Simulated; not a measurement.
# 1T-MnBr2 monolayer in a perpendicular field

Aim: how the 1T-MnBr2 monolayer screens a field along its normal, and what the field does to its bands. A positive field points along +c.

Calculated with an electronic-structure code; plane-wave DFT, LDA+U, built-in PAW.

## (1) The structure

The cell holds 3 atoms: 2 Br and 1 Mn. Cell: a = 3.534 Å, b = 3.534 Å, c = 37.027 Å, α = 90.0°, β = 90.0°, γ = 120.0°. Vacuum lies along c.

## (2) Relaxing the slab

The starting cell is a guess, so the in-plane lattice and the atoms are relaxed first, with the slab cut off from its images along the normal.

Contents of input.yaml:

```yaml
crystal:
  lattice:
    - [3.534353, 0.0, 0.0]
    - [-1.7671765, 3.0608394839, 0.0]
    - [0.0, 0.0, 37.026718713]
  atoms:
    - { symbol: Br, position: [0.6666666667, 0.3333333333, 0.4591279106] }
    - { symbol: Mn, position: [0.0, 0.0, 0.5], spin: 4.0 }
    - { symbol: Br, position: [0.3333333333, 0.6666666667, 0.5408720894] }
  periodic: [true, true, false]
magnetization:
  spin_polarized: true
kpoints:
  mp_grid: { grid: [12, 12, 1] }
hamiltonian:
  xc: lda
  hubbard: { sites: [{ species: Mn, l: d, u_eff: 2.0 }] }
scf:
  occupations: { method: fermi_dirac, width: 0.05 }
  convergence: { dr2_threshold: 1.0e-09 }
relax:
  f_tol: 0.004
  max_steps: 90
  cell: {}
output:
  write_potential: true
  write_density: true
  volumetric_format: npy
```

Launch:

```console
> dft run input.yaml --threads 4 --pin off --max-ram 6144MiB --backend cpu --events-out ev --progress --plain --runs-dir out
```

Numbers of over 12 decimals in the logs are rounded to 6 here.

Log:

```text
Warning: relax.cell: scf.convergence.dr2_threshold = 1e-9 eV is looser than the 1.76787349071e-10 eV advised for a relaxation that steers and ends on the stress (1e-10 eV for each atom of the cell: 3, times the square of relax.cell.stress_2d_tol = 0.05 N/m over 13.0 Å (the atoms' height at the walk's start and 5 Å past either face), 3.838e-2 GPa, over a crystal's default 0.05). What an SCF threshold leaves in a stress goes as its square root, and in the free energy as the threshold itself, and one threshold admits the most on a small cell: [figures from the program's tests cut] Set scf.convergence.dr2_threshold to 1.76787349071e-10 eV or tighter. [rest of the remark cut]
Br: projections on atomic orbitals take those of the free atom [Ar 3d10] 4s2 4p5, of charge +0.00 (hamiltonian.pseudopotentials.projection_atoms); the dataset's partial waves leave at most 2.8e-6 of an orbital's norm unspanned inside its sphere
Mn: projections on atomic orbitals take those of the free atom [Ne] 3s2 3p6 3d5 4s2, of charge +0.00 (hamiltonian.pseudopotentials.projection_atoms); the dataset's partial waves leave at most 9.0e-7 of an orbital's norm unspanned inside its sphere
Engine: dft, x86_64-unknown-linux-gnu
Pseudopotentials: kind: paw
Pseudopotential: Br, paw, valence charge 7, recommended cutoff 420 eV (normal), Br.paw
Pseudopotential: Mn, paw, valence charge 15, recommended cutoff 420 eV (normal), Mn.paw
Functional definition: SPW92
  exchange = slater_x
  correlation = pw_c
Crystal: 3 atoms, lattice volume = 400.558 Å³
Basis set: ecut = 420 eV, 7749 PW (Γ)
Bands: 21, of which v1, the nominal top of the filled ones, is band 15 counted from 1 (14 counted from 0)
Symmetry: 12 space group operations
Space group: P-3m1 (ITA 164), of the structure as read, at distance tolerance 7.4e-5 Å
Magnetic group: BNS 164.85 (UNI 1315), of the structure as read, at distance tolerance 7.4e-5 Å
k-points: 19 of 144
Non-local potential: Br, projectors of the file, l = 0: 2, l = 1: 2, l = 2: 2
Non-local potential: Mn, projectors of the file, l = 0: 3, l = 1: 2, l = 2: 3, l = 3: 1
PAW form: soft (Blöchl's): semilocal exchange-correlation on the pseudo side does not see the compensation charge
PAW frozen core: Br, regenerated for the run's functional, and the local potential with it (the file was generated under x = pbe(κ = 0.804, μ = 0.219515), c = pbe(β = 0.066725))
PAW frozen core: Mn, regenerated for the run's functional, and the local potential with it (the file was generated under x = pbe(κ = 0.804, μ = 0.219515), c = pbe(β = 0.066725))
PAW one-centre angular grid: Br, 110 points (default); XC on 64 Gauss nodes
PAW one-centre angular grid: Mn, 590 points (default); XC on 64 Gauss nodes
Initial density: superposition of atomic densities (neutral atoms: chi_scale 0, normalization atom)
Starting moments: Σ|m| = 4 μB on 1 of 3 sites
Initial wavefunctions: pseudopotential atomic-orbital guess
Functional: x = slater, c = lda
iter 1 solved again at ethr=2.69e-3 eV; its pass at ethr=3.10e-3 eV (dr2=7.79e-1 eV) is discarded
SCF iter   1: F=—  HF=-9229.900836 eV  |F-HF|=—  |Δ(HF+E_count)|=         —  Δρ=2.04e-2 (↑2.04e-2 ↓1.03e-2)  dr2=7.78e-1  dr2_m=7.92e-1  M=5.000 μB ∫|m|=5.001 μB  β_m=1.00  ethr=2.69e-3  ⟨swp⟩=1.1  Hψ=9564  notcnv=0
preconditioner: auto → Resta (q_TF=auto, 1.761 Å⁻¹)  ε∞=1.7  [insulator: Δε(μ)=0.595 eV  Ē_g=10.412 eV  σ=0.050 eV  W_gap=0.99  n_scr=20 (ndim 8)  ℏωp=8.5 eV  f_vac=0.806  D(μ)=0.00/eV (n_scr^D=0)  ε∞_Penn≈1.7  vacuum switching on, ρ_ref=7.9e-3 e/Å³]
spin=Collinear: Resta preconditioning applied to the charge; magnetization (m = ρ↑ − ρ↓) channel mixes plain (no charge-response kernel on spin).
SCF iter   2: F=—  HF=-9229.760684 eV  |F-HF|=—  |Δ(HF+E_count)|=   1.40e-1  Δρ=3.15e-3 (↑3.15e-3 ↓2.96e-3)  dr2=1.28e-1  dr2_m=5.40e-3  M=5.000 μB ∫|m|=5.001 μB  β_m=1.00  ethr=2.68e-3  ⟨swp⟩=4.8  Hψ=1761  notcnv=0  defer=3
SCF iter   3: F=—  HF=-9229.805114 eV  |F-HF|=—  |Δ(HF+E_count)|=   4.44e-2  Δρ=1.67e-3 (↑1.67e-3 ↓1.60e-3)  dr2=3.57e-2  dr2_m=1.33e-4  M=5.000 μB ∫|m|=5.001 μB  β_m=1.00  ethr=4.40e-4  ⟨swp⟩=3.1  Hψ=1640  notcnv=0  defer=16
SCF iter   4: F=—  HF=-9229.839547 eV  |F-HF|=—  |Δ(HF+E_count)|=   3.44e-2  Δρ=6.10e-4 (↑6.10e-4 ↓5.17e-4)  dr2=3.29e-3  dr2_m=2.75e-5  M=5.000 μB ∫|m|=5.001 μB  β_m=1.00  ethr=1.23e-4  ⟨swp⟩=3.2  Hψ=1632  notcnv=0  defer=32
SCF iter   5: F=—  HF=-9229.861017 eV  |F-HF|=—  |Δ(HF+E_count)|=   2.15e-2  Δρ=4.71e-4 (↑2.16e-4 ↓4.71e-4)  dr2=2.75e-3  dr2_m=6.88e-5  M=5.000 μB ∫|m|=5.001 μB  β_m=1.00  ethr=1.14e-5  ⟨swp⟩=2.7  Hψ=1678  notcnv=0  defer=43
SCF iter   6: F=—  HF=-9229.871120 eV  |F-HF|=—  |Δ(HF+E_count)|=   1.01e-2  Δρ=1.78e-4 (↑1.78e-4 ↓1.06e-4)  dr2=3.12e-5  dr2_m=6.68e-5  M=5.000 μB ∫|m|=5.001 μB  β_m=1.00  ethr=9.49e-6  ⟨swp⟩=3.0  Hψ=1561  notcnv=0  defer=43
SCF iter   7: F=—  HF=-9229.876715 eV  |F-HF|=—  |Δ(HF+E_count)|=   5.59e-3  Δρ=9.22e-5 (↑9.22e-5 ↓4.55e-5)  dr2=1.13e-5  dr2_m=1.45e-5  M=5.000 μB ∫|m|=5.001 μB  β_m=0.30  ethr=1.08e-7  ⟨swp⟩=3.1  Hψ=1714  notcnv=0  defer=43
Mixer restart at iter 7: flushing history
spin-set hold released at iteration 7 (site moments contracting): the magnetisation degrees of freedom join the quasi-Newton model from the next iteration; the mixer history was flushed
SCF iter   8: F=—  HF=-9229.879845 eV  |F-HF|=—  |Δ(HF+E_count)|=   3.13e-3  Δρ=1.07e-4 (↑1.07e-4 ↓7.46e-5)  dr2=6.87e-6  dr2_m=2.86e-5  M=5.000 μB ∫|m|=5.001 μB  β_m=0.65  ethr=3.91e-8  ⟨swp⟩=2.7  Hψ=1462  notcnv=0  defer=43
SCF iter   9: F=—  HF=-9229.883026 eV  |F-HF|=—  |Δ(HF+E_count)|=   3.18e-3  Δρ=7.28e-5 (↑7.28e-5 ↓4.07e-5)  dr2=1.31e-5  dr2_m=1.13e-5  M=5.000 μB ∫|m|=5.001 μB  β_m=0.74  ethr=2.37e-8  ⟨swp⟩=3.4  Hψ=2035  notcnv=0  defer=43
SCF iter  10: F=—  HF=-9229.883032 eV  |F-HF|=—  |Δ(HF+E_count)|=   6.42e-6  Δρ=4.51e-5 (↑2.22e-5 ↓4.51e-5)  dr2=2.80e-5  dr2_m=5.58e-7  M=5.000 μB ∫|m|=5.001 μB  β_m=0.61  ethr=2.37e-8  ⟨swp⟩=2.9  Hψ=1587  notcnv=0  defer=43
SCF iter  11: F=—  HF=-9229.883026 eV  |F-HF|=—  |Δ(HF+E_count)|=   5.90e-6  Δρ=1.45e-5 (↑1.45e-5 ↓4.34e-6)  dr2=3.79e-7  dr2_m=3.18e-7  M=5.000 μB ∫|m|=5.001 μB  β_m=0.62  ethr=2.37e-8  ⟨swp⟩=2.7  Hψ=1430  notcnv=0  defer=43
SCF iter  12: F=—  HF=-9229.883026 eV  |F-HF|=—  |Δ(HF+E_count)|=   6.94e-8  Δρ=1.37e-6 (↑1.37e-6 ↓1.02e-6)  dr2=2.02e-8  dr2_m=4.93e-10  M=5.000 μB ∫|m|=5.001 μB  β_m=0.54  ethr=1.31e-9  ⟨swp⟩=2.7  Hψ=1531  notcnv=0  defer=46
[...]
atoms:
    - { symbol: Br, position: [0.666667, 0.333333, 0.459549] }
    - { symbol: Mn, position: [0, 0, 0.5] }
    - { symbol: Br, position: [0.333333, 0.666667, 0.540451] }
--- Search for a lower minimum behind the relaxation: the rows below count on from the relaxation's ---
iter 1 solved again at ethr=1.84e-3 eV; its pass at ethr=3.10e-3 eV (dr2=5.34e-1 eV) is discarded
SCF iter   1: F=—  HF=-9229.833294 eV  |F-HF|=—  |Δ(HF+E_count)|=         —  Δρ=1.77e-2 (↑1.77e-2 ↓1.04e-2)  dr2=5.32e-1  dr2_m=7.31e-1  M=5.000 μB ∫|m|=5.001 μB  β_m=1.00  ethr=1.84e-3  ⟨swp⟩=1.1  Hψ=8931  notcnv=0
preconditioner: auto → Resta (q_TF=auto, 1.725 Å⁻¹)  ε∞=1.6  [insulator: Δε(μ)=1.333 eV  Ē_g=9.999 eV  σ=0.050 eV  W_gap=1.00  n_scr=20 (ndim 8)  ℏωp=8.0 eV  f_vac=0.808  D(μ)=0.00/eV (n_scr^D=0)  ε∞_Penn≈1.6  vacuum switching on, ρ_ref=7.3e-3 e/Å³]
spin=Collinear: Resta preconditioning applied to the charge; magnetization (m = ρ↑ − ρ↓) channel mixes plain (no charge-response kernel on spin).
SCF iter   2: F=—  HF=-9229.671602 eV  |F-HF|=—  |Δ(HF+E_count)|=   1.62e-1  Δρ=2.80e-3 (↑2.59e-3 ↓2.80e-3)  dr2=1.24e-1  dr2_m=2.96e-3  M=5.000 μB ∫|m|=5.001 μB  β_m=1.00  ethr=1.83e-3  ⟨swp⟩=4.1  Hψ=1592  notcnv=0  defer=1
SCF iter   3: F=—  HF=-9229.873500 eV  |F-HF|=—  |Δ(HF+E_count)|=   2.02e-1  Δρ=1.55e-3 (↑1.55e-3 ↓1.38e-3)  dr2=2.98e-2  dr2_m=1.13e-4  M=5.000 μB ∫|m|=5.001 μB  β_m=1.00  ethr=4.28e-4  ⟨swp⟩=3.0  Hψ=1537  notcnv=0  defer=1
SCF iter   4: F=—  HF=-9229.984053 eV  |F-HF|=—  |Δ(HF+E_count)|=   1.11e-1  Δρ=5.94e-4 (↑5.94e-4 ↓5.18e-4)  dr2=3.60e-3  dr2_m=2.07e-5  M=5.000 μB ∫|m|=5.001 μB  β_m=1.00  ethr=1.03e-4  ⟨swp⟩=2.8  Hψ=1662  notcnv=0  defer=4
SCF iter   5: F=—  HF=-9230.041119 eV  |F-HF|=—  |Δ(HF+E_count)|=   5.71e-2  Δρ=4.11e-4 (↑2.12e-4 ↓4.11e-4)  dr2=2.99e-3  dr2_m=8.43e-5  M=5.000 μB ∫|m|=5.001 μB  β_m=1.00  ethr=1.24e-5  ⟨swp⟩=2.7  Hψ=1745  notcnv=0  defer=5
SCF iter   6: F=—  HF=-9230.067475 eV  |F-HF|=—  |Δ(HF+E_count)|=   2.64e-2  Δρ=9.59e-5 (↑9.59e-5 ↓5.60e-5)  dr2=3.20e-5  dr2_m=1.53e-5  M=5.000 μB ∫|m|=5.001 μB  β_m=1.00  ethr=1.03e-5  ⟨swp⟩=2.2  Hψ=1215  notcnv=0  defer=5
SCF iter   7: F=—  HF=-9230.081733 eV  |F-HF|=—  |Δ(HF+E_count)|=   1.43e-2  Δρ=6.66e-5 (↑6.66e-5 ↓2.57e-5)  dr2=2.82e-5  dr2_m=5.85e-6  M=5.000 μB ∫|m|=5.001 μB  β_m=0.30  ethr=1.10e-7  ⟨swp⟩=3.1  Hψ=1724  notcnv=0  defer=5
Mixer restart at iter 7: flushing history
spin-set hold released at iteration 7 (site moments contracting): the magnetisation degrees of freedom join the quasi-Newton model from the next iteration; the mixer history was flushed
SCF iter   8: F=—  HF=-9230.089053 eV  |F-HF|=—  |Δ(HF+E_count)|=   7.32e-3  Δρ=6.57e-5 (↑6.57e-5 ↓4.86e-5)  dr2=2.28e-6  dr2_m=1.29e-5  M=5.000 μB ∫|m|=5.001 μB  β_m=0.65  ethr=9.72e-8  ⟨swp⟩=2.1  Hψ=1367  notcnv=0  defer=5
SCF iter   9: F=—  HF=-9230.096231 eV  |F-HF|=—  |Δ(HF+E_count)|=   7.18e-3  Δρ=1.09e-4 (↑1.09e-4 ↓3.53e-5)  dr2=1.30e-4  dr2_m=9.06e-6  M=5.000 μB ∫|m|=5.001 μB  β_m=0.56  ethr=7.85e-9  ⟨swp⟩=4.1  Hψ=2276  notcnv=0  defer=5
SCF iter  10: F=—  HF=-9230.096201 eV  |F-HF|=—  |Δ(HF+E_count)|=   3.02e-5  Δρ=4.08e-5 (↑9.71e-6 ↓4.08e-5)  dr2=6.22e-6  dr2_m=2.42e-6  M=5.000 μB ∫|m|=5.001 μB  β_m=0.59  ethr=7.85e-9  ⟨swp⟩=3.9  Hψ=1922  notcnv=0  defer=5
SCF iter  11: F=—  HF=-9230.096201 eV  |F-HF|=—  |Δ(HF+E_count)|=   3.99e-7  Δρ=1.54e-5 (↑1.54e-5 ↓1.03e-5)  dr2=2.19e-7  dr2_m=6.65e-7  M=5.000 μB ∫|m|=5.001 μB  β_m=0.73  ethr=7.85e-9  ⟨swp⟩=2.6  Hψ=1435  notcnv=0  defer=5
SCF iter  12: F=—  HF=-9230.096201 eV  |F-HF|=—  |Δ(HF+E_count)|=   1.36e-7  Δρ=2.92e-6 (↑2.92e-6 ↓2.89e-6)  dr2=1.60e-7  dr2_m=9.02e-10  M=5.000 μB ∫|m|=5.001 μB  β_m=0.61  ethr=7.54e-10  ⟨swp⟩=2.9  Hψ=1672  notcnv=0  defer=5
iter 13 did not close the SCF: its close was put off for the exchange–correlation potential of the local minority spin (scf_convergence_deferred on its scf_iter line)
SCF iter  13: F=-9230.096201 eV  HF=-9230.096201 eV  |F-HF|=2.33e-10  |Δ(HF+E_count)|=   5.65e-8  Δρ=1.93e-7 (↑1.93e-7 ↓1.51e-7)  dr2=2.94e-10  dr2_m=5.69e-11  M=5.000 μB ∫|m|=5.001 μB  β_m=0.67  ethr=3.45e-12  ⟨swp⟩=3.2  Hψ=3169  notcnv=0
SCF iter  14: F=-9230.096201 eV  HF=-9230.096201 eV  |F-HF|=1.46e-11  |Δ(HF+E_count)|=   1.76e-8  Δρ=5.01e-8 (↑5.01e-8 ↓4.07e-8)  dr2=1.90e-12  dr2_m=7.55e-12  M=5.000 μB ∫|m|=5.001 μB  ethr=1.01e-12  ⟨swp⟩=1.8  Hψ=2638  notcnv=0
SCF 1 converged in 14 iterations: F = -9230.096201 eV  dr2 = 1.90e-12
a single-point calculation of the run's input, under the relaxation's own `scf.mixing.negative_modes` where the relaxation goes by `scf.lower_state_search: light` itself or types `scf.max_iter`, was made at the relaxed geometry, from the atoms, in 14 SCF iterations in all. It converged -0.0 meV from the relaxation's final energy, with moments (0.10, 4.41, 0.10 Bohr magnetons, atom by atom), which does not count as lower, and the relaxation's result stands. No further magnetic order was relaxed to its end, and one can end lower (see `relax.adjacent_minimum`).
SCF converged after 6 iterations
Magnetization: 5.0000 μB (17.0000 up, 12.0000 down)
Absolute magnetization: 5.0001 μB (∫|ρ↑−ρ↓|, with the PAW one-centre terms)
Spin contamination: 0.0061 ħ² per cell (⟨S²⟩ above its minimum at these occupations)
Per-site moments (μB) at R_I (Å): [(0.099674, 1.087926), (4.405355, 1.087926), (0.099674, 1.087926)]
Free energy (F): -9230.096201 eV
Harris-Foulkes:  -9230.096201 eV  (|F-HF|=1.84e-10)
Internal energy: -9230.096201 eV  (E = F + TS)
E sigma→0 (E₀):  -9230.096201 eV
Fermi energy:    -5.289888 eV
--- Per-component energies (eV) ---
  E_band       = -727.700023
  E_kinetic    = 567.032389
  E_local      = -52240.532831  (includes V_loc(G=0)·N_el)
  E_nonlocal   = 401.536541
  E_hartree    = 25616.505438
  E_xc         = -631.995044
  E_vxc        = -350.637259  (∫ρ·V_xc dr)
  E_hubbard    = 0.343548  (on-site DFT+U / exact-exchange correction)
  E_vhub       = -4.665544  (the Hubbard potential's part of the band-sum identity)
  E_paw        = -5570.997761  (= ΣΔE_a)
  E_vpaw       = -333.445806  (= ΣTr[D̂ρ^β])
  E_aug_tail   = -0.000011  (compensation charges beyond the density's cutoff)
  E_ewald      = 22627.214554
  E_core_change = 0.796976  (= ΣΔE_core)
  E_smearing   = -0.000000  (= −TS)
  E_closure    = 0.000000  (closes the sum)
  Σ components = -9230.096201   (vs F -9230.096201, Δ=0.00e0)
--- Forces (eV/Å), atoms counted from 1 ---
  atom   1  Br     0.00000000    -0.00000000     0.00010631
  atom   2  Mn     0.00000000    -0.00000000     0.00000000
  atom   3  Br     0.00000000     0.00000000    -0.00010631
  max |Σ_I F_I| component: 3.16e-30 eV/Å
--- 2D stress c σ (N/m, compression-positive) ---
        0.038939       0.000000       0.000000
        0.000000       0.038939       0.000000
        0.000000       0.000000       0.000000
  P = ½ c Tr σ = 0.0389 N/m
--- Band table (eV; the first three rows and the last of 38) ---
  k-point 0 ↑: bands = [... 11 lower, -8.8622, -8.2231, -7.5805, -7.5805, -6.2918, -6.2918, -2.7972, -1.6229, ... 2 higher]
  k-point 1 ↑: bands = [... 11 lower, -8.9518, -8.1508, -7.7474, -7.6111, -6.5467, -6.3318, -2.5025, -1.2659, ... 2 higher]
  k-point 2 ↑: bands = [... 11 lower, -9.1457, -8.0622, -8.0267, -7.7262, -7.0232, -6.4114, -1.8482, -0.6856, ... 2 higher]
  k-point 18 ↓: bands = [... 11 lower, -8.5258, -3.5850, -3.4082, -3.4082, -2.8783, -2.8783, -0.1644, 1.1921, ... 2 higher]
  the weakly bound empty levels are not read free of the cell's end (hubbard_term)
--- Relaxed structure (5 steps of the walk, 5 accepted, 1 SCFs on fresh bases) ---
  F+E_penalty+E_count = -9230.09620081 eV   max|allowed force component| = 1.063e-4 eV/Å   (the final SCF, on the basis selected at the relaxed cell)
  cell:  # Å, volume = 453.3424 Å³
    - [3.760021, 0.0, 0.0]
    - [-1.880010, 3.256274, 0.0]
    - [0.0, 0.0, 37.026718713]
  atoms:
    - { symbol: Br, position: [0.666667, 0.333333, 0.459549] }
    - { symbol: Mn, position: [0, 0, 0.5] }
    - { symbol: Br, position: [0.333333, 0.666667, 0.540451] }
```

It took 28 s on 4 threads of Intel Xeon Platinum 8559C (Emerald Rapids), shared host; peak memory 1 GiB; 1.7 min of CPU time.

Relaxation path:

```
step  energy less that of the first step (eV)  largest force component (eV/Å)  volume (Å³)
   1                                   0.0000                          0.7083       400.56
   2                                  -0.1771                          0.0746       427.35
   3                                  -0.2100                          0.0369       451.20
   4                                  -0.2103                          0.0059       453.15
   5                                  -0.2103                          0.0000       453.34
  6*                                  -0.2132                          0.0001       453.34
  6*                                  -0.2132                          0.0001       453.34
```

Relaxation steps marked * repeat the geometry before them on a plane-wave basis chosen anew for their cell, so energy and pressure can jump there.

Forces are held to the 12 operations that the run works with; a distortion that breaks them can't arise in this run.

```
cell as run  before  after  change
      a (Å)   3.534  3.760  +6.4 %
      b (Å)   3.534  3.760  +6.4 %
```

The atoms that moved most (Å, along periodic axes as changes of fractional coordinates times the final cell, across vacuum about the mean position):

```
atom     dx     dy      dz  length
 Br1  0.000  0.000   0.016   0.016
 Br3  0.000  0.000  -0.016   0.016
```

The relaxed structure:

```xyz
3
Lattice="3.7600 0.0000 0.0000 -1.8800 3.2563 0.0000 0.0000 0.0000 37.0267" Properties=species:S:1:pos:R:3
Br    1.8800    1.0854   17.0156
Mn    0.0000    0.0000   18.5134
Br    0.0000    2.1708   20.0111
```

This step gave:

| Item | Value |
| --- | --- |
| total moment | 5.000 μB |
| site moments | 0.09967, 4.405, 0.09967 μB |
| gap on the k-mesh | 2.022 eV |

Site moment by atom:

```
atom  site moment (μB)
 Br1              0.10
 Mn2              4.41
 Br3              0.10
```

The lattice constant a goes from 3.534 to 3.760 Å.

(Continued in part 2 of 4.)

[Logs are printed without paths, hosts, clocks, repeated set-up lines and the standing remarks that a program may print on its own settings, such as how far it seeks lower states.]

[Hosts, paths, dates, database ids (printed as entryN), source tags and the programs' standing remarks are cut or masked in the printed files.]

[Maps of the electrostatic potential energy from the program leave out the sawtooth potential of an applied field or a dipole correction, so their vacuum need not be flat; planar profiles and work functions include it.]
